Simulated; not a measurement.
## H-GaAs-H chair bilayer, AA: dipole of the cell against applied field, fitted and tested on a withheld row

System: H-GaAs-H chair bilayer, AA, 4 H, 2 As and 2 Ga in the cell. Cell as run: a = 4.047, b = 4.047, c = 26.744 Å, angles 90.0, 90.0, 120.0°, 8 atoms. From the study “H-GaAs-H chair bilayer (AA) in a perpendicular field”.

Method: plane-wave DFT, PBE-D3(BJ), built-in PAW; response to a field along the normal, atoms held. The program's warnings: xc potential rough in thin density. Semilocal functionals give gaps that are too small, and excitons are not included. The field series itself is without spin-orbit coupling.

The table, with one value held back:

```tsv
applied field (V/Å)	dipole of the cell (e·Å)
-0.2	-0.2966
-0.1	-0.2383
0	?
0.1	-0.1213
0.2	-0.0626
0.35	0.0262
```

**Question.** Fit the rows given and predict the dipole of the cell at applied field = 0 V/Å.

**Law.** In a weak field the induced dipole is proportional to the field, so the points should lie on a straight line whose intercept is the permanent dipole. In symbols, p = c0 + c1 F, with dipole of the cell in e·Å.

**Fit.** Least squares on 5 rows: the means are 0.07 for F and -0.13852 for the value; the sums about the means are Sxx = 0.198 and Sxy = 0.116152. So c1 = Sxy/Sxx = 0.586626 and c0 = -0.13852 − c1 × 0.07 = -0.179584.

```tsv
applied field (V/Å)	computed	fit	computed − fit
-0.2	-0.2966	-0.29691	0.00031
-0.1	-0.2383	-0.23825	-0.00005
0.1	-0.1213	-0.12092	-0.00038
0.2	-0.0626	-0.06226	-0.00034
0.35	0.0262	0.02574	0.00046
```

The slope, 0.587 e Å²/V, is the response of the cell; times 14.40 eV Å it is a polarisability volume α of 8.45 Å³. Over the cell's area of 14.18 Å², 4πα/A = 7.48 Å, which in a slab model is d (1 − 1/ε).

**Prediction.** At applied field = 0 V/Å the law predicts -0.17958 e·Å. The computed value is -0.1798 e·Å, 0.00022 below the prediction (0.1 % of it). The row lies between fitted rows, so this is an interpolation. The miss is smaller than the rms residual of the fit, 0.00034.

Wall times in the study that this comes from, which may hold more runs than are used here (PBE-D3(BJ), GaAsH2, 8 atoms, k-mesh 12×12×1, cutoff 420 eV), all on 4 threads of Arm Neoverse V2, shared host:

| run | runs | wall time |
| --- | --- | --- |
| SCF, bands and DOS | 2 | 39 to 41 s each |
| SCF and bands | 4 | 15 to 17 s each |

[Logs are printed without paths, hosts, clocks, repeated set-up lines and the standing remarks that a program may print on its own settings, such as how far it seeks lower states.]

[Hosts, paths, dates, database ids (printed as entryN), source tags and the programs' standing remarks are cut or masked in the printed files.]

[Maps of the electrostatic potential energy from the program leave out the sawtooth potential of an applied field or a dipole correction, so their vacuum need not be flat; planar profiles and work functions include it.]
